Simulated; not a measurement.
# Dielectric response of CaSe (110) films, part 3 of 3

Aim: the electronic and static ε of rocksalt CaSe (110) from films of several thicknesses in a field.

Plane-wave DFT, PBEsol, built-in PAW (the session's first sound run).

So far. Step 21 (Field on, atoms free, 24 atoms, units 12, field 0.05 …): The dipole is 0.164 e·Å, and the gap on the mesh 1.602 eV. Step 22 (Relaxing in the field, 24 atoms, units 12, field -0.05 …): The dipole is -0.164 e·Å, and the gap on the mesh 1.602 eV.

## (23) Response with the atoms relaxed, 24 atoms, units 12 (continued)

Local field over the applied field, running mean. From the potentials at -0.05 and 0.05 V/Å; running mean over 2.093 Å, taken twice. Table of local field over applied field by z:

```csv
z (Å),local field over applied field
5,0.989
6,0.926
7,0.749
8,0.411
9,0.0816
10,-0.00693
11,0.112
12,0.147
13,0.0680
14,0.0499
15,0.0870
16,0.107
17,0.0851
18,0.0685
19,0.0772
20,0.0932
21,0.0933
22,0.0777
23,0.0688
24,0.0839
25,0.106
26,0.0891
27,0.0505
28,0.0646
29,0.146
30,0.117
31,-0.00587
32,0.0737
33,0.404
34,0.744
35,0.922
36,0.988
```

The induced dipole is that of a conductor 23.94 Å thick.

## (24) Electronic ε from the series

This step: plane-wave DFT, PBEsol, built-in PAW; permittivity from the thickness series, atoms held.

Each added layer adds t(1 − 1/ε) to the dipole term, so the slope against thickness gives ε without a choice of where the film ends.

This step gave:

```yaml
slope: 0.8262
intercept_of_the_fit: 2.648 Å
eps_of_the_interior: 5.754
```

The equivalent conductor thickness by distance between the outer atoms:

```csv
distance between the outer atoms (Å),equivalent conductor thickness (Å)
8.31,9.52
14.51,14.6
22.76,21.5
```

By hand, from the thinnest and the thickest film: slope = (21.458 − 9.519) / (22.761 − 8.310) = 0.826, so ε = 1/(1 − 0.826) = 5.75.

## (25) Static ε from the series

This step: plane-wave DFT, PBEsol, built-in PAW; permittivity from the thickness series, atoms relaxed.

The same fit for the relaxed films. The nearer its slope lies to 1, the more ε hangs on small errors.

Numbers from this step:

```
slope                : 0.9060
intercept of the fit : 3.315 Å
ε of the interior    : 10.64
```

Equivalent conductor thickness against distance between the outer atoms:

```csv
distance between the outer atoms (Å),equivalent conductor thickness (Å)
8.31,10.8
22.76,23.9
```

By hand, from the thinnest and the thickest film: slope = (23.939 − 10.843) / (22.763 − 8.309) = 0.906, so ε = 1/(1 − 0.906) = 10.6. One nm of such a film has the capacitance of 3.9/10.6 = 0.37 nm of SiO₂ (its equivalent oxide thickness).

## (26) Varying the input

This step: plane-wave DFT, PBEsol, built-in PAW, but for the change named below.

System of this step: CaSe (110), 5 units. The cell holds 10 atoms: 5 Ca and 5 Se. Cell: a = 4.186 Å, b = 5.920 Å, c = 26.372 Å, α = 90.0°, β = 90.0°, γ = 90.0°. It derives from CaSe (rocksalt CaSe). Vacuum lies along c.

A run with a changed input: it repeats the earlier run at 0.05 V/Å, 5 units with scf.occupations.method from fixed to gaussian, scf.occupations.width to 0.15 and magnetization to spin_polarized: true.

input.yaml

```yaml
crystal:
  lattice:
    - [4.18607214, 0.0, 0.0]
    - [0.0, 5.92, 0.0]
    - [0.0, 0.0, 26.3721442892]
  atoms:
    - { symbol: Ca, position: [0.5, 0.5, 0.3504469633], spin: 1.0 }
    - { symbol: Se, position: [0.5, 0.0, 0.3424567621], spin: 3.0 }
    - { symbol: Ca, position: [0.0, 0.0, 0.4183433018], spin: 2.0 }
    - { symbol: Se, position: [0.0, 0.5, 0.4217591592], spin: 2.0 }
    - { symbol: Ca, position: [0.5, 0.5, 0.5000000104], spin: 1.0 }
    - { symbol: Se, position: [0.5, 0.0, 0.4999999944], spin: 1.0 }
    - { symbol: Ca, position: [0.0, 0.0, 0.5816567022], spin: 1.0 }
    - { symbol: Se, position: [0.0, 0.5, 0.5782408363], spin: 2.0 }
    - { symbol: Ca, position: [0.5, 0.5, 0.6495530353], spin: 2.0 }
    - { symbol: Se, position: [0.5, 0.0, 0.657543235], spin: 1.0 }
kpoints:
  mp_grid: { grid: [6, 6, 1] }
hamiltonian:
  xc: pbesol
scf:
  occupations: { method: gaussian, width: 0.15 }
  convergence: { dr2_threshold: 1.0e-10 }
efield:
  axis: 3
  dipole_correction: true
  ramp_position: 0.97
  ramp_width: 0.06
  amplitude: 0.05
output:
  write_potential: true
  write_density: true
  volumetric_format: npy
magnetization:
  spin_polarized: true
```

Started as:

```sh
$ dft run input.yaml --threads 4 --pin off --max-ram 12288MiB --backend cpu --events-out ev --progress --plain --runs-dir out
```

The job ended after 1.8 min (4 threads of Arm Neoverse V1, shared host; peak memory 2.6 GiB; 7.2 min of CPU time).

This step gave:

```yaml
gap_on_the_k_mesh: 1.658 eV
dipole_along_the_normal: 0.06518 e·Å
```

```csv
quantity,this run,earlier run,difference
dipole along the normal (e·Å),0.06518,0.06518,1.8e-7
gap on the k-mesh (eV),1.658,1.658,1.8e-7
```

Nothing in the table moves by 0.01 in its unit (for the dipole 0.5 % and 5e-5 e·Å). The run took 17 SCF cycles against 13.

## (27) A changed input

This step: plane-wave DFT, PBEsol, built-in PAW.

An input spoilt on purpose, to show how the run answers: it repeats the earlier run at 0.05 V/Å, 5 units with efield.ramp_position from 0.97 to 0.475, and scf.max_iter set to 75.

input.yaml

```yaml
crystal:
  lattice:
    - [4.18607214, 0.0, 0.0]
    - [0.0, 5.92, 0.0]
    - [0.0, 0.0, 26.3721442892]
  atoms:
    - { symbol: Ca, position: [0.5, 0.5, 0.3504469633] }
    - { symbol: Se, position: [0.5, 0.0, 0.3424567621] }
    - { symbol: Ca, position: [0.0, 0.0, 0.4183433018] }
    - { symbol: Se, position: [0.0, 0.5, 0.4217591592] }
    - { symbol: Ca, position: [0.5, 0.5, 0.5000000104] }
    - { symbol: Se, position: [0.5, 0.0, 0.4999999944] }
    - { symbol: Ca, position: [0.0, 0.0, 0.5816567022] }
    - { symbol: Se, position: [0.0, 0.5, 0.5782408363] }
    - { symbol: Ca, position: [0.5, 0.5, 0.6495530353] }
    - { symbol: Se, position: [0.5, 0.0, 0.657543235] }
kpoints:
  mp_grid: { grid: [6, 6, 1] }
hamiltonian:
  xc: pbesol
scf:
  occupations: { method: fixed }
  convergence: { dr2_threshold: 1.0e-10 }
  max_iter: 75
efield:
  axis: 3
  dipole_correction: true
  ramp_position: 0.475
  ramp_width: 0.06
  amplitude: 0.05
output:
  write_potential: true
  write_density: true
  volumetric_format: npy
```

Run time: 0.32 s. Hardware: 4 threads; peak memory 0.71 GiB.

The input was rejected at the start.

The program's message: “Error: efield: ion 4 (Ca) at fractional coordinate 0.5000 along the field axis lies inside the sawtooth ramp with 2 of the planes that the density is read on at each end, [0.4639, 0.5461] — the ramp m …”

The fault put into the input: the ramp among the atoms.

## (28) What came out

- electronic ε from the thickness series: 5.75
- static ε from the thickness series: 10.6
- local electronic ε, middle of 12 units: 5.80

The films give an electronic ε of 5.75 and a static ε of 10.6. The slope of the series and the field inside the thickest film give 5.75 and 5.80, in agreement. Ions raise ε from 5.75 to 10.6. The static value rests on two thicknesses alone. The in-plane lattice constants are held at typed bulk values. Semilocal functionals tend to overestimate the electronic ε a little.

[Logs are printed without paths, hosts, clocks, repeated set-up lines and the standing remarks that a program may print on its own settings, such as how far it seeks lower states.]

[Hosts, paths, dates, database ids (printed as entryN), source tags and the programs' standing remarks are cut or masked in the printed files.]

[Maps of the electrostatic potential energy from the program leave out the sawtooth potential of an applied field or a dipole correction, so their vacuum need not be flat; planar profiles and work functions include it.]
